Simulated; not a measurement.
# Thickness series of a Ti/LiH/Ti junction, part 3 of 3

Aim: the conductance of Ti/LiH/Ti junctions as the barrier thickens. Both electrodes are Ti hcp(0001); the barrier is LiH rock salt(111) (Li and Li faces). In the first transport cell, after relaxation, the nearest pair of electrode and barrier is Ti–Li at 3.16 Å, at a slant, at the lower face and Ti–Li at 3.17 Å, at a slant, at the upper one. All share a net of side 2.93 Å, which strains the lower electrode by +0.0 % and the barrier by +3.3 %, against typed lattice constants near PBE's. The first steps treat the bulk electrodes alone.

PBE DFT, plane waves, PAW files (the session's first sound run).

So far, transmission at the Fermi level (a spin, zone mean): step 4 (transmission over a wide range of energy) 2.2e-4; step 5 (27 atoms, atomic planes in the barrier 5, gap between the …) 0.00784; step 6 (29 atoms, atomic planes in the barrier 7, gap between the …) 0.00104; step 8 (33 atoms, atomic planes in the barrier 11, gap between the …) 3.9e-5; step 9 (35 atoms, atomic planes in the barrier 13, gap between the …) 7.9e-6.

### 12. A repeat with changed settings, 31 atoms: output.transmission.temperature = 150.0

This step: PBE DFT, plane waves, PAW files; ballistic transmission by layer matching between semi-infinite leads; changed: output.transmission.temperature = 150.0.

System of this step: Ti/LiH/Ti. The cell holds 31 atoms: 22 Ti, 5 Li and 4 H. Its edges and angles: a = 2.930 Å, b = 2.930 Å, c = 75.111 Å, α = 90.0°, β = 90.0°, γ = 120.0°. Regions: left electrode, 11 atoms (11 Ti); barrier, 9 atoms (5 Li and 4 H); right electrode, 11 atoms (11 Ti). Vacuum lies along c.

It is meant to test how the leads' temperature enters. Where the input is shown as a difference, that is against the step before, not the twin.

input.yaml

```yaml
crystal:
  lattice:
    - [2.93, 0.0, 0.0]
    - [-1.465, 2.5374544331, 0.0]
    - [0.0, 0.0, 75.1111697271]
  atoms:
    - { symbol: Ti, position: [0.0, 0.0, 0.0931951935] }
    - { symbol: Ti, position: [0.33333333, 0.66666667, 0.1242617921] }
    - { symbol: Ti, position: [0.0, 0.0, 0.1553283906] }
    - { symbol: Ti, position: [0.33333333, 0.66666667, 0.1863949891] }
    - { symbol: Ti, position: [0.0, 0.0, 0.2174615876] }
    - { symbol: Ti, position: [0.33333333, 0.66666667, 0.2485281862] }
    - { symbol: Ti, position: [0.0, 0.0, 0.2795947847] }
    - { symbol: Ti, position: [0.33333333, 0.66666667, 0.3106613832] }
[... 19 atom lines left out ...]
    - { symbol: Ti, position: [0.66666667, 0.33333333, 0.8136050109] }
    - { symbol: Ti, position: [0.33333333, 0.66666667, 0.8446716094] }
    - { symbol: Ti, position: [0.66666667, 0.33333333, 0.8757382079] }
    - { symbol: Ti, position: [0.33333333, 0.66666667, 0.9068048065] }
kpoints:
  mp_grid: { grid: [12, 12, 1] }
scf:
  occupations: { method: fermi_dirac, width: 0.1 }
  max_iter: 150
hamiltonian:
  xc: pbe
output:
  transmission:
    kmesh: [18, 18]
    e_range: [-2.5, 2.5]
    de: 0.1
    leads: [[4, 6], [25, 27]]
    temperature: 150.0
  dos: { projected: true, e_range: [-6, 5], de: 0.05 }
  write_potential: true
  write_density: true
  volumetric_format: npy
```

Started as:

```sh
$ dft run input.yaml --threads 4 --pin off --max-ram 10240MiB --backend cpu --events-out ev --progress --plain --runs-dir out
```

Run time: 3.1 min. Hardware: 4 threads of Arm Neoverse V2, shared host; peak memory 3.2 GiB; 12 min of CPU time.

Numbers from this step:

```
free energy                                         : -56080.7041 eV
Fermi energy                                        : 8.873 eV
transmission at the Fermi level (a spin, zone mean) : 2.20e-4
channels of the lower lead                          : 0.5926
channels of the upper lead                          : 0.5926
potential step in the lower lead                    : 53 meV
potential step in the upper lead                    : 18.1 meV
```

One spin. Transmission, zone mean against energy, zero at the Fermi level:

| energy (eV) | transmission, zone mean |
| --- | --- |
| -2.50 | 4.7e-4 |
| -2.40 | 4.9e-4 |
| -2.20 | 6.0e-4 |
| -2.10 | 7.1e-4 |
| -2.00 | 5.8e-4 |
| -1.80 | 4.7e-4 |
| -1.70 | 4.2e-4 |
| -1.60 | 2.1e-4 |
| -1.40 | 4.2e-5 |
| -1.30 | 1.2e-4 |
| -1.10 | 0.0544 |
| -1.00 | 0.00286 |
| -0.90 | 0.00106 |
| -0.70 | 3.6e-4 |
| -0.60 | 3.8e-4 |
| -0.50 | 3.3e-4 |
| -0.30 | 6.4e-5 |
| -0.20 | 5.4e-5 |
| -0.10 | 7.6e-5 |
| 0.00 | 2.2e-4 |
| 0.10 | 7.6e-4 |
| 0.20 | 3.5e-4 |
| 0.30 | 2.3e-4 |
| 0.50 | 4.9e-4 |
| 0.60 | 0.00569 |
| 0.70 | 0.0234 |
| 0.90 | 0.0252 |
| 1.00 | 0.0629 |
| 1.10 | 0.0546 |
| 1.30 | 0.181 |
| 1.40 | 0.271 |
| 1.60 | 0.166 |
| 1.70 | 0.0451 |
| 1.80 | 0.0280 |
| 2.00 | 0.0229 |
| 2.10 | 0.0296 |
| 2.20 | 0.0645 |
| 2.30 | 0.218 |
| 2.40 | 0.0323 |
| 2.50 | 0.0372 |

One spin. The open channels, zone mean by energy, zero at the Fermi level:

| energy (eV) | lower lead | upper lead |
| --- | --- | --- |
| -2.50 | 0.815 | 0.815 |
| -2.30 | 0.769 | 0.769 |
| -2.20 | 0.843 | 0.843 |
| -2.00 | 0.741 | 0.741 |
| -1.80 | 0.657 | 0.657 |
| -1.60 | 0.590 | 0.590 |
| -1.50 | 0.571 | 0.571 |
| -1.30 | 0.694 | 0.694 |
| -1.10 | 0.855 | 0.855 |
| -0.90 | 1.36 | 1.36 |
| -0.80 | 1.47 | 1.47 |
| -0.60 | 1.36 | 1.38 |
| -0.40 | 0.593 | 0.593 |
| -0.30 | 0.481 | 0.519 |
| -0.10 | 0.586 | 0.586 |
| 0.00 | 0.593 | 0.593 |
| 0.10 | 0.833 | 0.833 |
| 0.30 | 1.17 | 1.17 |
| 0.40 | 1.27 | 1.30 |
| 0.60 | 1.35 | 1.35 |
| 0.80 | 1.26 | 1.26 |
| 0.90 | 1.19 | 1.19 |
| 1.10 | 1.06 | 1.06 |
| 1.30 | 1.14 | 1.14 |
| 1.50 | 1.00 | 1.08 |
| 1.60 | 1.11 | 1.11 |
| 1.80 | 1.10 | 1.10 |
| 2.00 | 1.10 | 1.10 |
| 2.20 | 1.13 | 1.13 |
| 2.30 | 1.06 | 1.06 |
| 2.50 | 1.15 | 1.15 |

Transmission over k1 and k2. At 0.0000 eV from the Fermi level; zeros and values more than six decades under the largest are shown at that floor.

log10 of the mean of each cell; the least values stand at a floor. Values, 12 rows by 16 columns:
```
-8.5 -8.5 -8.5 -8.5 -8.5 -8.5 -8.5 -8.5 -8.5 -8.5 -3.0 -2.6 -3.2 -3.1 -2.7 -2.9
-8.5 -8.5 -8.5 -8.5 -8.5 -8.5 -8.5 -8.5 -8.5 -8.5 -3.4 -3.0 -3.1 -3.3 -3.2 -2.7
-4.5 -8.5 -8.5 -8.5 -8.5 -8.5 -4.4 -5.2 -8.5 -8.5 -8.5 -5.0 -4.7 -3.2 -3.1 -3.3
-5.0 -8.5 -8.5 -8.5 -8.5 -5.1 -4.3 -5.2 -5.0 -8.5 -8.5 -8.5 -5.2 -3.5 -2.7 -2.6
-8.5 -8.5 -8.5 -8.5 -4.2 -4.4 -3.8 -3.9 -3.8 -4.2 -4.1 -8.5 -8.5 -8.5 -8.5 -8.5
-8.5 -8.5 -8.5 -8.5 -8.5 -5.1 -3.8 -4.1 -4.5 -4.0 -4.0 -5.2 -8.5 -8.5 -8.5 -8.5
-8.5 -8.5 -8.5 -8.5 -8.5 -8.5 -4.4 -4.0 -4.0 -3.9 -3.9 -4.6 -4.6 -8.5 -8.5 -8.5
-3.6 -2.7 -2.8 -8.5 -8.5 -8.5 -4.4 -5.2 -4.1 -4.2 -4.3 -4.5 -4.6 -8.5 -8.5 -8.5
-3.9 -3.1 -3.2 -3.2 -4.7 -5.4 -8.5 -8.5 -8.5 -4.6 -4.1 -8.5 -8.5 -8.5 -8.5 -8.5
-4.0 -3.1 -3.2 -3.4 -3.1 -3.5 -8.5 -8.5 -8.5 -8.5 -8.5 -8.5 -8.5 -8.5 -8.5 -8.5
-3.6 -2.7 -2.9 -3.1 -3.2 -2.6 -3.1 -8.5 -8.5 -8.5 -8.5 -8.5 -8.5 -8.5 -8.5 -8.5
-8.5 -3.6 -3.1 -3.6 -3.6 -3.1 -3.6 -8.5 -8.5 -8.5 -8.5 -5.0 -4.6 -5.1 -8.5 -8.5
```
Columns: k1 (b1) from -0.5 to 0.444; rows upwards: k2 (b2) from -0.5 to 0.444.

Open channels of the lower lead over k1 and k2. At 0.0000 eV from the Fermi level.

Values, 12 rows by 16 columns, each cell a mean:
```
0.00 0.00 0.00 0.00 0.00 0.00 0.00 0.00 0.00 0.00 0.67 2.00 2.00 2.00 2.00 0.81
0.00 0.00 0.00 0.00 0.00 0.00 0.00 0.00 0.00 0.00 0.22 1.26 2.00 2.00 2.00 2.00
1.78 0.00 0.00 0.00 0.00 0.00 0.52 0.07 0.00 0.00 0.00 0.59 1.70 2.00 2.00 2.00
0.59 0.00 0.00 0.00 0.00 0.44 1.19 0.74 0.59 0.00 0.00 0.00 0.37 0.67 1.70 2.00
0.00 0.00 0.00 0.00 0.74 1.11 1.78 2.00 1.93 1.41 1.11 0.00 0.00 0.00 0.00 0.00
0.00 0.00 0.00 0.00 0.00 0.67 1.78 2.00 2.00 1.93 1.33 0.37 0.00 0.00 0.00 0.00
0.00 0.00 0.00 0.00 0.00 0.00 1.04 1.63 2.00 2.00 1.67 0.85 0.30 0.00 0.00 0.00
0.15 1.33 0.89 0.00 0.00 0.00 0.52 0.37 1.33 1.33 1.22 0.85 0.30 0.00 0.00 0.00
2.00 2.00 2.00 2.00 1.26 0.22 0.00 0.00 0.00 0.30 0.89 0.00 0.00 0.00 0.00 0.00
0.81 2.00 2.00 2.00 2.00 0.67 0.00 0.00 0.00 0.00 0.00 0.00 0.00 0.00 0.00 0.00
0.15 1.48 2.00 2.00 2.00 2.00 0.44 0.00 0.00 0.00 0.00 0.00 0.00 0.00 0.00 0.00
0.00 0.15 0.67 1.26 2.00 1.11 0.15 0.00 0.00 0.00 0.00 0.59 1.33 0.44 0.00 0.00
```
Columns: k1 (b1) from -0.5 to 0.444; rows upwards: k2 (b2) from -0.5 to 0.444.

Projected DOS an atom over height of the atomic layer and energy from the Fermi level. Layers: Ti Ti Ti Ti Ti Ti Ti Ti Ti Ti Ti Li H Li H Li H Li H Li Ti Ti Ti Ti Ti Ti Ti Ti Ti Ti Ti; projections on atoms miss part of the total, and the computed bands can run out at the top of the range; a column is the mean of 2 neighbouring layers, the last of those left over.

Ten even steps from '_' (0.00 states/eV) to '@' (2.58 states/eV), each cell a mean:
```
**----------________==--------@@
++----------________==----::--##
++******++::________==********++
##******++::________==********##
========****______..@@========++
----==----..________------==--::
==++++++++..________==++++++++==
==========::________============
--------==..________----------::
::--------..________::--------::
..::::::::__________..::::::....
..........____....__............
__........__________..........__
____________..____..____________
____________..____..____________
____________....__..____________
____________........____________
____________........____________
______________....______________
________________________________
________________________________
________________________________
```
Columns: height of the atomic layer (Å) from 8.17 to 68.1 (not evenly spaced); rows upwards: energy from the Fermi level (eV) from -6 to 0.1.

The temperature enters the conductance and not T(E) itself. This run's window or step doesn't suffice for the thermal average, so it gives no conductance.

### 13. The same cell, other settings, 27 atoms

This step: PBE DFT, plane waves, PAW files; ballistic transmission by layer matching between semi-infinite leads; changed: output.transmission.e_range = [-0.1, 0.1], output.transmission.de = 0.05.

System of this step: Ti/LiH/Ti. The cell holds 27 atoms: 22 Ti, 3 Li and 2 H. Cell: a = 2.930 Å, b = 2.930 Å, c = 70.490 Å, α = 90.0°, β = 90.0°, γ = 120.0°. Regions: left electrode, 11 atoms (11 Ti); barrier, 5 atoms (3 Li and 2 H); right electrode, 11 atoms (11 Ti). Vacuum lies along c.

This run repeats an earlier one, its twin (the conductance run, 5 atomic planes between the electrodes), with two settings changed (output.transmission.e_range, output.transmission.de; files written aside). It is meant to test what the energy window and step decide. Where the input is shown as a difference, that is against the step before, not the twin.

input.yaml

```yaml
crystal:
  lattice:
    - [2.93, 0.0, 0.0]
    - [-1.465, 2.5374544331, 0.0]
    - [0.0, 0.0, 70.4900795089]
  atoms:
    - { symbol: Ti, position: [0.0, 0.0, 0.0993047539] }
    - { symbol: Ti, position: [0.33333333, 0.66666667, 0.1324079731] }
    - { symbol: Ti, position: [0.0, 0.0, 0.1655111924] }
    - { symbol: Ti, position: [0.33333333, 0.66666667, 0.1986144116] }
    - { symbol: Ti, position: [0.0, 0.0, 0.2317176308] }
    - { symbol: Ti, position: [0.33333333, 0.66666667, 0.26482085] }
    - { symbol: Ti, position: [0.0, 0.0, 0.2979240692] }
    - { symbol: Ti, position: [0.33333333, 0.66666667, 0.3310272884] }
[... 15 atom lines left out ...]
    - { symbol: Ti, position: [0.33333333, 0.66666667, 0.8013855884] }
    - { symbol: Ti, position: [0.0, 0.0, 0.8344888076] }
    - { symbol: Ti, position: [0.33333333, 0.66666667, 0.8675920269] }
    - { symbol: Ti, position: [0.0, 0.0, 0.9006952461] }
kpoints:
  mp_grid: { grid: [12, 12, 1] }
scf:
  occupations: { method: fermi_dirac, width: 0.1 }
  max_iter: 150
hamiltonian:
  xc: pbe
output:
  transmission:
    kmesh: [36, 36]
    e_range: [-0.1, 0.1]
    de: 0.05
    leads: [[4, 6], [21, 23]]
```

Elapsed: 1.8 min, on 4 threads; peak memory 2.5 GiB.

This step gave:

```yaml
free_energy: -55637.9481 eV
fermi_energy: 9.267 eV
transmission_at_the_fermi_level_a_spin_zone_mean: 0.007744
channels_of_the_lower_lead: 0.6667
channels_of_the_upper_lead: 0.6667
potential_step_in_the_lower_lead: 13.8 meV
potential_step_in_the_upper_lead: 13.8 meV
```

One spin. Table of transmission, zone mean by energy, zero at the Fermi level:

| energy (eV) | transmission, zone mean |
| --- | --- |
| -0.1000 | 0.00425 |
| -0.0500 | 0.00510 |
| 0.0000 | 0.00774 |
| 0.0500 | 0.0134 |
| 0.1000 | 0.0149 |

One spin. Open channels, zone mean, lower lead = upper lead against energy, zero at the Fermi level:

| energy (eV) | open channels, zone mean, lower lead = upper lead |
| --- | --- |
| -0.1000 | 0.563 |
| -0.0500 | 0.619 |
| 0.0000 | 0.667 |
| 0.0500 | 0.671 |
| 0.1000 | 0.755 |

Transmission over k1 and k2. At 0.0000 eV from the Fermi level.

Values, 12 rows by 16 columns, each cell a mean:
```
0.000 0.000 0.000 0.000 0.000 0.000 0.000 0.000 0.000 0.000 0.011 0.051 0.028 0.049 0.032 0.001
0.000 0.000 0.000 0.000 0.000 0.000 0.000 0.000 0.000 0.000 0.006 0.049 0.063 0.036 0.049 0.045
0.002 0.000 0.000 0.000 0.000 0.000 0.000 0.000 0.000 0.000 0.000 0.003 0.017 0.056 0.059 0.016
0.001 0.000 0.000 0.000 0.001 0.004 0.002 0.002 0.003 0.000 0.000 0.000 0.001 0.029 0.046 0.044
0.000 0.000 0.000 0.000 0.002 0.001 0.005 0.004 0.003 0.002 0.001 0.000 0.000 0.000 0.000 0.000
0.000 0.000 0.000 0.000 0.001 0.003 0.004 0.001 0.002 0.004 0.002 0.002 0.000 0.000 0.000 0.000
0.000 0.000 0.000 0.000 0.000 0.002 0.002 0.004 0.002 0.003 0.003 0.002 0.000 0.000 0.000 0.000
0.003 0.015 0.005 0.000 0.000 0.000 0.001 0.002 0.003 0.003 0.001 0.003 0.000 0.000 0.000 0.000
0.015 0.058 0.054 0.013 0.000 0.000 0.000 0.000 0.003 0.002 0.002 0.002 0.000 0.000 0.000 0.000
0.011 0.063 0.046 0.054 0.031 0.004 0.000 0.000 0.000 0.000 0.000 0.000 0.000 0.000 0.000 0.000
0.007 0.045 0.044 0.057 0.048 0.036 0.000 0.000 0.000 0.000 0.000 0.000 0.000 0.000 0.000 0.000
0.000 0.004 0.030 0.011 0.019 0.024 0.000 0.000 0.000 0.000 0.000 0.001 0.001 0.001 0.000 0.000
```
Columns: k1 (b1) from -0.5 to 0.472; rows upwards: k2 (b2) from -0.5 to 0.472.

The transmission at the Fermi level, both spins, is 0.0155 against 0.0157 in the twin: a change of -1 %, at 0.60 times the CPU time.

### 14. Outcome

| Property | Result |
| --- | --- |
| 1/G at 10.0 Å gap | 0.114 Ω um² |
| 1/G at 19.3 Å gap | 106 Ω um² |
| decay constant β | 0.74 Å⁻¹ |

A fit of ln G against d gives β = 0.74 Å⁻¹, and step by step the slopes are 0.83, 0.71, 0.72 and 0.69 Å⁻¹. They differ by more than a fifth, so the fit is an average; how much of this is a real bend and how much error of the runs wasn't traced. At the Fermi level the layers of the barrier in the wide-window run (9 planes) hold from 0.0034 to 0.13 states an eV and atom. For band edges and narrow resonances between the energies solved the program's estimate reaches 409 %, so such features can't be ruled out. The program's largest other error estimate on these conductances is 116 %, from the leads' potential steps, in the run that gave 2.5e11 S/m², so that value may be off by a large factor, and what is derived from it shares the doubt. In 1 of these 5 runs a lead's potential steps by more than 25 meV, which the program flags as too much. No spin-orbit coupling, phonons, disorder or image charges enter; the interfaces are ordered, one cell wide and lattice-matched by strain. Semilocal gaps are too small, which can bring a band edge of the barrier nearer to the Fermi level than it is.

[Logs are printed without paths, hosts, clocks, repeated set-up lines and the standing remarks that a program may print on its own settings, such as how far it seeks lower states.]

[Hosts, paths, dates, database ids (printed as entryN), source tags and the programs' standing remarks are cut or masked in the printed files.]
